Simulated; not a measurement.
## Finding the fault: random alloy of the zinc-blende GaP-GaAs line, x = 0.875 (64 atoms)

Program: an electronic-structure code. The cell: 32 Ga, 28 As and 4 P.

input.yaml reads:

```yaml
crystal:
  lattice:
    - [11.44, 0.0, 0.0]
    - [0.0, 11.44, 0.0]
    - [0.0, 0.0, 11.44]
  atoms:
    - { symbol: Ga, position: [0.00284, 0.99893, 0.99908] }
    - { symbol: As, position: [0.12312, 0.12651, 0.12098] }
    - { symbol: Ga, position: [0.00305, 0.24867, 0.25056] }
    - { symbol: P, position: [0.12456, 0.37756, 0.3714] }
    - { symbol: Ga, position: [0.24944, 0.99933, 0.25198] }
    - { symbol: P, position: [0.37308, 0.1247, 0.37347] }
    - { symbol: Ga, position: [0.25007, 0.25102, 0.99808] }
    - { symbol: As, position: [0.377, 0.37658, 0.12588] }
    - { symbol: Ga, position: [0.00157, 0.9988, 0.49979] }
    - { symbol: As, position: [0.12336, 0.12453, 0.62593] }
    - { symbol: Ga, position: [0.99879, 0.24931, 0.7488] }
    - { symbol: As, position: [0.12352, 0.37383, 0.87498] }
    - { symbol: Ga, position: [0.24805, 0.00041, 0.7529] }
    - { symbol: As, position: [0.3763, 0.12466, 0.87345] }
    - { symbol: Ga, position: [0.24869, 0.25296, 0.50009] }
    - { symbol: As, position: [0.37389, 0.37533, 0.62867] }
    - { symbol: Ga, position: [0.00021, 0.50108, 0.00052] }
    - { symbol: As, position: [0.12438, 0.623, 0.12439] }
    [... 40 atom lines left out ...]
    - { symbol: Ga, position: [0.50008, 0.7496, 0.75233] }
    - { symbol: As, position: [0.6245, 0.87619, 0.87444] }
    - { symbol: Ga, position: [0.74778, 0.50055, 0.75088] }
    - { symbol: As, position: [0.87726, 0.62481, 0.87392] }
    - { symbol: Ga, position: [0.75098, 0.75042, 0.50049] }
    - { symbol: As, position: [0.87487, 0.87703, 0.62565] }
kpoints:
  mp_grid: { grid: [1, 1, 1] }
hamiltonian:
  xc: pbe
scf:
  occupations: { method: fixed }
  eigensolver:
    kind:
      support_functions: { accuracy: low, density_matrix: { truncated: {} } }
  max_iter: 75
output:
  forces: true
  eigenvalues: true
  populations: true
```

Started as:

```sh
dft run input.yaml --threads 4 --pin off --max-ram 8192MiB --backend cpu --events-out ev --progress --plain --runs-dir out
```

Output:

```text
Error: 2 input errors — fix all and re-run
  1. scf.eigensolver.kind.support_functions.density_matrix.truncated with output.eigenvalues: true / output.band_residual_tolerance — output.eigenvalues: true solves for levels over bands that are not computed with a truncated density matrix; leave output.eigenvalues out, or use density_matrix: full
  2. scf.eigensolver.kind.support_functions.density_matrix.truncated with output.populations / output.dos.projected / output.hubbard — populations and occupation matrices are of bands that are not computed with a truncated density matrix; use density_matrix: full
```

Run time: 0.03 s. Hardware: 4 threads of Arm Neoverse V2, shared host; peak memory 0.031 GiB.

What is at fault here, and what would mend it?

Levels asked of a truncated density matrix: support_functions.accuracy = "low" and support_functions.density_matrix.truncated = {}.

The fix is to ask for no levels or populations, or keep the full density matrix.

The program refused it before any cycle.

[Logs are printed without paths, hosts, clocks, repeated set-up lines and the standing remarks that a program may print on its own settings, such as how far it seeks lower states.]

[Hosts, paths, dates, database ids (printed as entryN), source tags and the programs' standing remarks are cut or masked in the printed files.]
